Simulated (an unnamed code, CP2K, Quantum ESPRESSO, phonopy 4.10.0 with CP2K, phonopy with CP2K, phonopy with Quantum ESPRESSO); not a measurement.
# ScBr3 (Pm-3m): what a setting does to phonons from forces, part 2 of 2

Which setting is enough for the force constants of ScBr3 (Pm-3m)?

Quantum ESPRESSO 7.5; DFT LDA, scalar-relativistic, plane waves, JTH PAW pseudopotentials (first level; the others are named where they enter).

So far, highest optical zone-centre mode (no LO-TO term) (cm⁻¹): step 5 (from forces to phonons, Quantum ESPRESSO LDA (own cell)) 192; step 10 (force constants by phonopy, shift 0.001 Å, LDA, phonopy 4.10.0 with CP2K) 196; step 13 (force constants by phonopy, shift 0.005 Å, LDA, phonopy 4.10.0 with CP2K) 196; step 16 (force constants by phonopy, shift 0.05 Å, LDA, phonopy 4.10.0 with CP2K) 197; step 19 (force constants by phonopy, shift 0.1 Å, LDA, phonopy 4.10.0 with CP2K) 201.

The structure was built from a prototype and need not be the compound's stable phase.

### 21. Forces on displaced atoms, shift 0.2 Å

Input file forces.py:

```python
import os
import numpy as np
from ase.io import read, write
from ase.units import Rydberg
from ase.calculators.cp2k import CP2K
from glob import glob

INP = '''&FORCE_EVAL
 &DFT
  &XC
   &XC_FUNCTIONAL PADE
   &END
  &END
  &MGRID
   REL_CUTOFF 60
  &END
  &QS
   EPS_DEFAULT 1E-12
  &END
  &KPOINTS
   SCHEME MONKHORST-PACK 6 6 6
   GAMMA_CENTERED T
  &END
  &SCF
   EPS_SCF 2E-8
   SCF_GUESS ATOMIC
   ADDED_MOS 8
   &DIAGONALIZATION
   &END
   &MIXING
    METHOD BROYDEN_MIXING
    ALPHA 0.2
    NBUFFER 10
   &END
   &SMEAR
    METHOD FERMI_DIRAC
    ELECTRONIC_TEMPERATURE 300
   &END
  &END
 &END
&END'''

def calculator(label):
    return CP2K(command='mpirun -n 2 cp2k.psmp -s', label=label, xc=None, basis_set='DZVP-MOLOPT-SR-GTH', basis_set_file='BASIS_MOLOPT',
                potential_file='GTH_POTENTIALS', pseudo_potential='GTH-PADE', cutoff=800 * Rydberg, max_scf=200,
                stress_tensor=False, print_level='MEDIUM', inp=INP)

forces = []
for name in sorted(glob('POSCAR-*')):
    atoms = read(name, format='vasp')
    atoms.calc = calculator(name.replace('POSCAR', 'disp'))
    forces.append(atoms.get_forces())
    print(name, 'energy', round(atoms.get_potential_energy(), 6), 'eV  largest force', round(float(abs(forces[-1]).max()), 5), 'eV/A', flush=True)
    atoms.calc.close()
np.save('forces.npy', np.array(forces))
```

Input file POSCAR:

```
Sc Br
 1.0000000000000000
     5.1616729000000001    0.0000000000000000    0.0000000000000000
     0.0000000000000000    5.1616729000000001    0.0000000000000000
     0.0000000000000000    0.0000000000000000    5.1616729000000001
 Sc  Br 
   1   3
Direct
  0.0000000000000000  0.0000000000000000  0.0000000000000000
  0.5000000000000000  0.0000000000000000  0.0000000000000000
  0.0000000000000000  0.5000000000000000  0.0000000000000000
  0.0000000000000000  0.0000000000000000  0.5000000000000000
```

Input file displace.py:

```python
import phonopy
from phonopy.interface.calculator import read_crystal_structure, write_supercells_with_displacements

cell, info = read_crystal_structure('POSCAR', interface_mode='vasp')
ph = phonopy.Phonopy(cell, supercell_matrix=[1, 1, 1], primitive_matrix='P')
ph.generate_displacements(distance=0.2)
write_supercells_with_displacements('vasp', ph.supercell, ph.supercells_with_displacements)
ph.save('phonopy_disp.yaml')
print(len(ph.supercells_with_displacements), 'displaced supercells of', len(ph.supercell), 'atoms')
```

On the command line:

```sh
> python displace.py
> python forces.py
```

The largest force component is 1.0 eV/Å.

### 22. Force constants by phonopy, shift 0.2 Å

Input file phonons.py:

```python
import numpy as np
import phonopy

ph = phonopy.load('phonopy_disp.yaml', produce_fc=False, is_nac=False)
f = np.load('forces.npy')
ph.forces = f - f.mean(axis=1, keepdims=True)
ph.produce_force_constants()
ph.symmetrize_force_constants()
ph.run_qpoints([[0, 0, 0]])
print('THz', np.round(ph.qpoints.frequencies[0], 3))
ph.set_irreps([0, 0, 0], degeneracy_tolerance=0.05)
ph.show_irreps()
```

On the command line:

```sh
> python phonons.py
```

The highest optical mode goes from 192 cm⁻¹ in the first run to 217 cm⁻¹ in the same cell.

### 23. Side by side: Quantum ESPRESSO LDA JTH PAW 40 (own cell) and CP2K LDA DZVP-MOLOPT-SR-GTH 800, shift 0.2 A

Worked out from the results:

- root-mean-square difference: 22.48 cm⁻¹
- largest difference: 29.6 cm⁻¹

Optical modes, paired by symmetry label. Frequencies side by side, by row:

```tsv
q (reciprocal lattice)	mode	Quantum ESPRESSO LDA JTH PAW 40 (own cell) (cm⁻¹)	CP2K LDA DZVP-MOLOPT-SR-GTH 800, shift 0.2 A (cm⁻¹)
0 0 0	4	41.81	47.05
0 0 0	5	41.81	47.05
0 0 0	6	41.81	47.05
0 0 0	7	50.79	80.39
0 0 0	8	50.79	80.39
0 0 0	9	50.79	80.39
0 0 0	10	192.5	217.2
0 0 0	11	192.5	217.2
0 0 0	12	192.5	217.2
```

The largest difference on the solved modes is 29.6 cm⁻¹, 15 % of the first level's highest frequency, on a mode that goes from 51 to 80 cm⁻¹.

### 24. All levels side by side

Results are set side by side.

Optical modes at the zone centre, no LO-TO term. Levels:

```tsv
level	volume (Å³/atom)	highest (cm⁻¹)	median (cm⁻¹)	lowest optical (cm⁻¹)	imaginary modes
Quantum ESPRESSO LDA JTH PAW 40 (own cell)	34.38	192.5	50.8	41.8	0
CP2K LDA DZVP-MOLOPT-SR-GTH 800, shift 0.02 A	34.38	196	68.3	49.7	0
CP2K LDA DZVP-MOLOPT-SR-GTH 800, shift 0.001 A	34.38	195.8	68.1	49.7	0
CP2K LDA DZVP-MOLOPT-SR-GTH 800, shift 0.005 A	34.38	195.9	68.1	49.7	0
CP2K LDA DZVP-MOLOPT-SR-GTH 800, shift 0.05 A	34.38	197.1	69.1	49.5	0
CP2K LDA DZVP-MOLOPT-SR-GTH 800, shift 0.1 A	34.38	200.9	71.9	49	0
CP2K LDA DZVP-MOLOPT-SR-GTH 800, shift 0.2 A	34.38	217.2	80.4	47	0
```

The highest mode spans 192.5 to 217.2 cm⁻¹ over the rows.

### 25. Outcome

```yaml
space_group_after_relaxation: Pm-3m
highest_and_lowest_optical_mode_quantum_espresso_lda_jth_paw_40_own_cell: 192 and 42 cm⁻¹
highest_and_lowest_optical_mode_cp2k_lda_dzvp_molopt_sr_gth_800_shift_0p02_a: 196 and 50 cm⁻¹
highest_and_lowest_optical_mode_cp2k_lda_dzvp_molopt_sr_gth_800_shift_0p001_a: 196 and 50 cm⁻¹
highest_and_lowest_optical_mode_cp2k_lda_dzvp_molopt_sr_gth_800_shift_0p005_a: 196 and 50 cm⁻¹
highest_and_lowest_optical_mode_cp2k_lda_dzvp_molopt_sr_gth_800_shift_0p05_a: 197 and 50 cm⁻¹
highest_and_lowest_optical_mode_cp2k_lda_dzvp_molopt_sr_gth_800_shift_0p1_a: 201 and 49 cm⁻¹
highest_and_lowest_optical_mode_cp2k_lda_dzvp_molopt_sr_gth_800_shift_0p2_a: 217 and 47 cm⁻¹
highest_optical_zone_centre_mode_no_lo_to_term_first_level: 192.5 cm⁻¹
```

In words: Beside shift 0.02 A, shift 0.001 A, shift 0.005 A and shift 0.05 A hold all modes within the tolerance of 2 cm⁻¹, while shift 0.2 A moves one by 21.2 cm⁻¹. Against the plane-wave reference shift 0.02 A misses by 5.8 % of its highest frequency (root mean square), an offset that the series doesn't resolve (program, basis, potentials). With Quantum ESPRESSO LDA the optical modes of ScBr3 at the zone centre run from 42 to 192 cm⁻¹, so it is stable at Γ. Without the LO-TO term the highest polar mode is the transverse one. No row of the table has an imaginary mode at the zone centre; other wavevectors were not solved. All members share one cell. Only the limit of small shifts gives harmonic frequencies; anharmonic terms grow as the square of the shift, soonest in soft modes. Linewidths and thermal expansion are left out. The unnamed code's run uses PAW files made for PBE under another functional. The structure is a hypothetical one, built on a prototype.

[Host names and launcher messages were left out of these logs when they were recorded.]

[Logs are printed without paths, hosts, clocks, repeated set-up lines and the standing remarks that a program may print on its own settings, such as how far it seeks lower states.]

[Hosts, paths, dates, database ids (printed as entryN), source tags and the programs' standing remarks are cut or masked in the printed files.]
